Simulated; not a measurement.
# TeWSe (2H monolayer): the gap up the ladder of methods

Aim: the gap of TeWSe (2H monolayer) at several levels of theory on one structure, with the time that each takes.

Program: an electronic-structure code. Level of theory: density functionals, hybrids and G0W0, plane waves, PAW. Results are calculated unless marked as measured.

### 1. The structure

The cell holds 3 atoms: 1 W, 1 Se and 1 Te. Cell: a = 3.344 Å, b = 3.344 Å, c = 30.200 Å, α = 90.0°, β = 90.0°, γ = 120.0°. Vacuum lies along c.

The structure was relaxed with PBEsol-D3(BJ). At the settings of the band run the largest force is still 0.08 eV/Å. The runs that relaxed it are not among those shown. Spin-orbit coupling is left out unless a step names it. The Coulomb interaction is cut off across the vacuum.

The logs state that the PAW files were generated under PBE.

### 2. PBEsol on the 6×6×1 mesh

Levels along a band path and on the mesh show where this functional puts the band edges.

This step: DFT, PBEsol, plane waves, PAW; PAW set soft_1.

input.yaml

```yaml
crystal:
  lattice:
    - [3.3435786038, 0.0, 0.0]
    - [-1.6717893019, 2.8956240105, 0.0]
    - [0.0, 0.0, 30.2]
  atoms:
    - { symbol: W, position: [0.3333333333, 0.6666666667, 0.5041386363] }
    - { symbol: Se, position: [0.6666666667, 0.3333333333, 0.5581009064] }
    - { symbol: Te, position: [0.6666666667, 0.3333333333, 0.4418990936] }
  periodic: [true, true, false]
kpoints:
  mp_grid: { grid: [6, 6, 1] }
  band_path:
    path:
      - [0, 0, 0]
      - [0.5, 0, 0]
      - [0.3333333333333, 0.3333333333333, 0]
      - [0, 0, 0]
    npoints: 10
hamiltonian:
  xc: pbesol
  pseudopotentials: { kind: paw, paw: { folder: soft_1 }, xc_functional: pbe }
scf:
  occupations: { method: fermi_dirac, width: 0.02 }
  n_extra_bands: 5
output:
  eigenvalues: true
  forces: true
  stress: true
  write_density: true
  write_potential: true
  elf: true
  volumetric_format: npy
```

Command:

```sh
> dft run input.yaml --threads 4 --pin off --max-ram 17510MiB --backend cpu --events-out ev --progress --plain --runs-dir out
```

Numbers of over 12 decimals in the logs are rounded to 6 here.

Log:

```text
scf.n_extra_bands = 5 over 23 filled bands (N_el = 46.0): the run solves 28 bands
Engine: dft, aarch64-unknown-linux-gnu
Pseudopotentials: kind: paw
Pseudopotential: W, paw, valence charge 14, recommended cutoff 420 eV (normal), soft_1/W.paw
Pseudopotential: Se, paw, valence charge 16, recommended cutoff 420 eV (normal), soft_1/Se.paw
Pseudopotential: Te, paw, valence charge 16, recommended cutoff 420 eV (normal), soft_1/Te.paw
Functional definition: PBEsol
  exchange = pbesol_x
  correlation = pbesol_c
Crystal: 3 atoms, lattice volume = 292.389 Å³
Basis set: ecut = 420 eV, 5789 PW (Γ), exchange–correlation on 48×48×432 points (8 copies of the dense FFT grid, shifted against one another)
Bands: 28, of which v1, the nominal top of the filled ones, is band 23 counted from 1 (22 counted from 0)
Symmetry: 6 space group operations
Space group: P3m1 (ITA 156), of the structure as read, at distance tolerance 6.6e-5 Å
k-points: 7 of 36 (time reversal used)
Non-local potential: W, projectors of the file, l = 0: 3, l = 1: 2, l = 2: 2, l = 3: 1
Non-local potential: Se, projectors of the file, l = 0: 2, l = 1: 2, l = 2: 3, l = 3: 1
Non-local potential: Te, projectors of the file, l = 0: 2, l = 1: 2, l = 2: 2, l = 3: 1
PAW form: soft (Blöchl's): semilocal exchange-correlation on the pseudo side does not see the compensation charge
PAW frozen core: W, regenerated for the run's functional, and the local potential with it (the file was generated under x = pbe(κ = 0.804, μ = 0.219515), c = pbe(β = 0.066725))
PAW frozen core: Se, regenerated for the run's functional, and the local potential with it (the file was generated under x = pbe(κ = 0.804, μ = 0.219515), c = pbe(β = 0.066725))
PAW frozen core: Te, regenerated for the run's functional, and the local potential with it (the file was generated under x = pbe(κ = 0.804, μ = 0.219515), c = pbe(β = 0.066725))
PAW one-centre angular grid: W, 590 points (default); XC on 64 Gauss nodes
PAW one-centre angular grid: Se, 590 points (default); XC on 64 Gauss nodes
PAW one-centre angular grid: Te, 590 points (default); XC on 64 Gauss nodes
Initial density: superposition of atomic densities (neutral atoms: chi_scale 0, normalization atom)
Initial wavefunctions: pseudopotential atomic-orbital guess
Functional: x = pbesol(κ = 0.804, μ = 0.123457), c = pbesol(β = 0.046)
SCF iter   1: F=—  HF=-22584.744909 eV  |F-HF|=—  |Δ(HF+E_count)|=         —  Δρ=1.52e-2  dr2=2.79e0  ethr=3.10e-3  ⟨swp⟩=17.0  Hψ=1525  notcnv=0
preconditioner: auto → Resta (q_TF=auto, 2.005 Å⁻¹)  ε∞=2.2  [insulator: Δε(μ)=1.435 eV  Ē_g=8.537 eV  σ=0.020 eV  W_gap=1.00  n_scr=18 (ndim 8)  ℏωp=9.2 eV  f_vac=0.747  D(μ)=0.00/eV (n_scr^D=0)  ε∞_Penn≈2.2  vacuum switching on, ρ_ref=5.3e-3 e/Å³]
SCF iter   2: F=—  HF=-22584.736608 eV  |F-HF|=—  |Δ(HF+E_count)|=   8.30e-3  Δρ=1.49e-2  dr2=4.94e0  ethr=3.10e-3  ⟨swp⟩=5.1  Hψ=450  notcnv=0  defer=7
SCF iter   3: F=—  HF=-22584.323564 eV  |F-HF|=—  |Δ(HF+E_count)|=   4.13e-1  Δρ=7.07e-3  dr2=5.08e-1  ethr=3.10e-3  ⟨swp⟩=4.1  Hψ=395  notcnv=0  defer=7
SCF iter   4: F=—  HF=-22584.277411 eV  |F-HF|=—  |Δ(HF+E_count)|=   4.62e-2  Δρ=3.56e-3  dr2=1.28e-1  ethr=1.10e-3  ⟨swp⟩=3.6  Hψ=325  notcnv=0  defer=7
SCF iter   5: F=—  HF=-22584.263307 eV  |F-HF|=—  |Δ(HF+E_count)|=   1.41e-2  Δρ=1.37e-3  dr2=4.20e-3  ethr=2.79e-4  ⟨swp⟩=3.0  Hψ=338  notcnv=0  defer=7
SCF iter   6: F=—  HF=-22584.263664 eV  |F-HF|=—  |Δ(HF+E_count)|=   3.58e-4  Δρ=4.95e-4  dr2=8.33e-4  ethr=9.13e-6  ⟨swp⟩=3.6  Hψ=449  notcnv=0  defer=7
SCF iter   7: F=—  HF=-22584.263705 eV  |F-HF|=—  |Δ(HF+E_count)|=   4.07e-5  Δρ=1.38e-4  dr2=5.29e-5  ethr=1.81e-6  ⟨swp⟩=2.9  Hψ=308  notcnv=0  defer=7
SCF iter   8: F=—  HF=-22584.263713 eV  |F-HF|=—  |Δ(HF+E_count)|=   8.29e-6  Δρ=3.93e-5  dr2=4.87e-6  ethr=1.15e-7  ⟨swp⟩=4.1  Hψ=435  notcnv=0  defer=6
SCF iter   9: F=—  HF=-22584.263719 eV  |F-HF|=—  |Δ(HF+E_count)|=   5.72e-6  Δρ=9.82e-6  dr2=4.71e-7  ethr=1.06e-8  ⟨swp⟩=4.3  Hψ=410  notcnv=0  defer=6
SCF iter  10: F=-22584.263719 eV  HF=-22584.263719 eV  |F-HF|=4.43e-8  |Δ(HF+E_count)|=   2.00e-7  Δρ=3.12e-6  dr2=2.99e-8  ethr=2.17e-10  ⟨swp⟩=28.0  Hψ=2128  notcnv=0
SCF 1 converged in 10 iterations: F = -22584.263719 eV  dr2 = 2.99e-8
[...]
NSCF: frozen V_eff on 31 k-points
WARN: The input density's exchange-correlation potential varies sharply where the density is thin. Do not read a vacuum level from v_tot or v_xc, or from such a field of the output density. On a cell that repeats whose density bears no net charge and no dipole along the vacuum's axis use v_es (v_loc + v_h of the components); under efield.dipole_correction with no amplitude use v_es + v_field, which holds any external [...]
SCF converged after 10 iterations
Free energy (F): -22584.263719 eV
Harris-Foulkes:  -22584.263719 eV  (|F-HF|=4.43e-8)
Internal energy: -22584.263719 eV  (E = F + TS)
E sigma→0 (E₀):  -22584.263719 eV
Fermi energy:    -4.232093 eV
--- Per-component energies (eV) ---
  E_band       = -1532.256799
  E_kinetic    = 708.875267
  E_local      = -118728.767214  (includes V_loc(G=0)·N_el)
  E_nonlocal   = -305.758979
  E_hartree    = 58984.997395
  E_xc         = -473.090887
  E_vxc        = -424.856081  (∫ρ·V_xc dr)
  E_paw        = -15132.308749  (= ΣΔE_a)
  E_vpaw       = -751.720305  (= ΣTr[D̂ρ^β])
  E_aug_tail   = -0.000134  (compensation charges beyond the density's cutoff)
  E_ewald      = 52360.184462
  E_core_change = 1.605121  (= ΣΔE_core)
  E_smearing   = -0.000000  (= −TS)
  E_closure    = 0.000000  (closes the sum)
  Σ components = -22584.263719   (vs F -22584.263719, Δ=0.00e0)
--- Forces (eV/Å), atoms counted from 1 ---
  atom   1  W      0.00000000     0.00000000     0.02040641
  atom   2  Se     0.00000000    -0.00000000     0.05844754
  atom   3  Te     0.00000000    -0.00000000    -0.07886268
  max |Σ_I F_I| component: 8.72e-6 eV/Å
--- 2D stress c σ (N/m, compression-positive) ---
        1.711142       0.000000       0.000000
        0.000000       1.711142       0.000000
        0.000000       0.000000       0.000000
  P = ½ c Tr σ = 1.7111 N/m
--- Band table (eV; the first three rows and the last of 7) ---
  k-point 0: bands = [... 19 lower, -7.0705, -5.6611, -5.6611, -5.3388, -1.8644 (-1.8644°), -1.8644 (-1.8644°), -0.9891, -0.9640, ... 1 higher]
  k-point 1: bands = [... 19 lower, -6.9127, -6.2134, -6.0030, -5.4352, -2.7634, -2.2621, -2.0000, -1.0230, ... 1 higher]
  k-point 2: bands = [... 19 lower, -7.3653, -6.9184, -6.1058, -5.6115, -3.1472, -2.5924, -1.6763, -0.6281, ... 1 higher]
  k-point 6: bands = [... 19 lower, -8.3842, -8.3477, -7.0849, -4.9672, -3.3258, -2.5788, -1.5017, -0.2061, ... 1 higher]
  ° read free of the cell's end (the report's vacuum.weakly_bound_levels)
```

The job ended after 5.3 s (4 threads of Arm Neoverse V1, shared host; peak memory 0.62 GiB; 20 s of CPU time).

Numbers from this step:

```
filled bands                    : 23
gap                             : 1.468 eV
valence top at                  : K
conduction bottom at            : k = (0.200, 0.200, 0.000)
least direct gap                : 1.641 eV
cell height                     : 30.2 Å
thickness between outer atoms   : 3.509 Å
ionisation potential (top face) : 5.306 eV
electron affinity (top face)    : 3.838 eV
```

Over mesh and path the gap is 1.468 eV, from k = (0.333, 0.333, 0.000) to k = (0.200, 0.200, 0.000). The least direct gap found is 1.641 eV, at k = (0.333, 0.333, 0.000). On the 6×6×1 mesh alone the same run gives 1.492 eV, so that mesh misses an edge of PBEsol: 1.492 − 1.468 = +0.024 eV. The program's warnings for this run: xc potential rough in thin density.

### 3. PBEsol+SOC on the 6×6×1 mesh

This run has two-component orbitals with spin-orbit coupling.

This step: DFT, PBEsol with spin-orbit coupling, plane waves, PAW; PAW set soft_1.

input.yaml

```yaml
crystal:
  lattice:
    - [3.3435786038, 0.0, 0.0]
    - [-1.6717893019, 2.8956240105, 0.0]
    - [0.0, 0.0, 30.2]
  atoms:
    - { symbol: W, position: [0.3333333333, 0.6666666667, 0.5041386363] }
    - { symbol: Se, position: [0.6666666667, 0.3333333333, 0.5581009064] }
    - { symbol: Te, position: [0.6666666667, 0.3333333333, 0.4418990936] }
  periodic: [true, true, false]
kpoints:
  mp_grid: { grid: [6, 6, 1] }
  band_path:
    path:
      - [0.0, 0.0, 0.0]
      - [0.5, 0.0, 0.0]
      - [0.3333333333, 0.3333333333, 0.0]
      - [0.2, 0.2, 0.0]
    npoints: 1
hamiltonian:
  xc: pbesol
  pseudopotentials: { kind: paw_fr, paw: { folder: soft_1 }, xc_functional: pbe }
scf:
  occupations: { method: fixed }
  n_extra_bands: 10
magnetization:
  noncollinear: true
  spin_orbit: true
output:
  eigenvalues: true
  forces: true
  stress: true
```

Log:

```text
[...]
non-collinear run that drives no moment, with spin-orbit: no starting moment large enough to seed its density (crystal.atoms[].spin), no starting occupations that ask for one, no magnetisation constraint and no magnetic field, so the semilocal B_xc is pinned to zero
Crystal: 3 atoms, lattice volume = 292.389 Å³
Basis set: ecut = 420 eV, 5789 PW (Γ), exchange–correlation on 48×48×432 points (8 copies of the dense FFT grid, shifted against one another)
Bands: 56, of which v1, the nominal top of the filled ones, is band 46 counted from 1 (45 counted from 0)
Symmetry: 6 space group operations + 6 with time reversal
[...]
k-points: 7 of 36 (time reversal used)
Projection manifold: j_resolved (fully-relativistic pseudo-atomic orbitals)
[...]
atom   1  W      0.00000000     0.00000000     0.03197425
  atom   2  Se     0.00000000    -0.00000000     0.07205042
  atom   3  Te    -0.00000000    -0.00000000    -0.10403649
  max |Σ_I F_I| component: 1.18e-5 eV/Å
--- 2D stress c σ (N/m, compression-positive) ---
        1.711048       0.000000       0.000000
        0.000000       1.711048       0.000000
        0.000000       0.000000       0.000000
  P = ½ c Tr σ = 1.7110 N/m
--- Band table (eV; the first three rows and the last of 7) ---
  k-point 0: bands = [... 42 lower, -5.4818, -5.4818, -5.2050, -5.2050, -1.9867 (-1.9867°), -1.9867 (-1.9867°), -1.7393 (-1.7393°), -1.7393 (-1.7393°), ... 6 higher]
  k-point 1: bands = [... 42 lower, -5.9556, -5.8565, -5.4460, -5.3193, -2.7651, -2.7583, -2.3049, -2.2153, ... 6 higher]
  k-point 2: bands = [... 42 lower, -6.1367, -6.0863, -5.5691, -5.5285, -3.2341, -3.0346, -2.5917, -2.5811, ... 6 higher]
  k-point 6: bands = [... 42 lower, -7.1361, -7.0603, -5.1585, -4.7321, -3.3831, -3.3203, -2.5377, -2.5097, ... 6 higher]
  ° read free of the cell's end (the report's vacuum.weakly_bound_levels)
[key lines of the parts left out:]
SCF converged after 10 iterations
Magnetization: |M| = 0.0000 μB,  M = (+0.0000, +0.0000, +0.0000) μB
Free energy (F): -22611.200179 eV
Fermi energy:    -4.732120 eV
```

Wall time 17 s (4 threads); peak memory 1.5 GiB.

This step gave:

```yaml
gap: 1.148 eV
valence_top_at: K
conduction_bottom_at: k = (0.200, 0.200, 0.000)
least_direct_gap: 1.349 eV
cell_height: 30.2 Å
thickness_between_outer_atoms: 3.509 Å
ionisation_potential_top_face: 5.073 eV
electron_affinity_top_face: 3.925 eV
```

Over mesh and listed points the gap is 1.148 eV, from k = (0.333, 0.333, 0.000) to k = (0.200, 0.200, 0.000). The least direct gap found is 1.349 eV, at k = (0.333, 0.333, 0.000). On the 6×6×1 mesh alone the same run gives 1.217 eV, so that mesh misses an edge of PBEsol+SOC: 1.217 − 1.148 = +0.069 eV. PBEsol+SOC against PBEsol: 1.148 − 1.468 = −0.320 eV, with the same mesh, set of files (read in its fully relativistic form for the spin-orbit run) and cutoff, and both edges at the same k points. The spin-orbit run sees mesh and listed points alone, so its gap is an upper bound: the coupling can move an edge off these points, the more so as this crystal has no centre of inversion, and the change over the zone, its sign included where it is small, is not known.

### 4. HSE06 on the 6×6×1 mesh

HSE06 mixes in a quarter of exact exchange at short range.

This step: DFT, HSE06, plane waves, PAW; PAW set soft_1.

input.yaml, the sections that differ from step 3:

```yaml
hamiltonian:
  xc: hse06
  pseudopotentials: { kind: paw, paw: { folder: soft_1 } }
scf:
  occupations: { method: fixed }
  n_extra_bands: 5
output:
  eigenvalues: true
# crystal, kpoints: as in step 3
# magnetization: removed
```

Log:

```text
[...]
davidson cushion auto → on  (no smearing: the cushion is to keep the highest requested band from converging to the state above it; pin scf.eigensolver.cushion to override)
Crystal: 3 atoms, lattice volume = 292.389 Å³
Basis set: ecut = 420 eV, 5789 PW (Γ)
Bands: 28, of which v1, the nominal top of the filled ones, is band 23 counted from 1 (22 counted from 0)
Symmetry: 6 space group operations
[...]
k-points: 7 of 36 (time reversal used)
[...]
k-point 0: bands = [... 19 lower, -7.7060, -6.0686, -6.0686, -5.6806, -1.5173, -1.5173, -0.9117, -0.5800, ... 1 higher]
  k-point 1: bands = [... 19 lower, -7.5147, -6.7044, -6.4645, -5.8224, -2.4916, -1.9046, -1.6910, -0.6061, ... 1 higher]
  k-point 2: bands = [... 19 lower, -8.0038, -7.5144, -6.5683, -6.0638, -2.8975, -2.3140, -1.2707, -0.1420, ... 1 higher]
  k-point 6: bands = [... 19 lower, -9.1590, -9.0880, -7.7255, -5.2416, -3.1070, -2.2749, -1.0858, 0.2961, ... 1 higher]
  the weakly bound empty levels are not read free of the cell's end (exact_exchange)
[key lines of the parts left out:]
Free energy (F): -22842.708698 eV
Fermi energy:    -5.241617 eV
```

Run time: 84 s. Hardware: 4 threads; peak memory 4.3 GiB.

This step gave:

```
gap                             : 1.934 eV
valence top at                  : K
conduction bottom at            : k = (0.200, 0.200, 0.000)
least direct gap                : 2.135 eV
ionisation potential (top face) : 5.628 eV
electron affinity (top face)    : 3.693 eV
exact-exchange fraction         : 0.25
```

Over mesh and listed points the gap is 1.934 eV, from k = (0.333, 0.333, 0.000) to k = (0.200, 0.200, 0.000). The least direct gap found is 2.135 eV, at k = (0.333, 0.333, 0.000). On the 6×6×1 mesh alone the same run gives 1.969 eV, so that mesh misses an edge of HSE06: 1.969 − 1.934 = +0.035 eV. HSE06 against PBEsol: 1.934 − 1.468 = +0.466 eV, with the same mesh, files and cutoff, and both edges at the same k points.

(Continued in part 2 of 2.)

[Paths, hosts, dates, memory and timing lines, banners, echoed tables and standing remarks are left out of the program output.]

[Logs are printed without paths, hosts, clocks, repeated set-up lines and the standing remarks that a program may print on its own settings, such as how far it seeks lower states.]

[Runs of the session that timed out or met a known fault of the program may be left out.]

[Cells called generated may have been cut or substituted from an entry of the Crystallography Open Database or the Materials Project.]

[Hosts, paths, dates, database ids (printed as entryN), source tags and the programs' standing remarks are cut or masked in the printed files.]
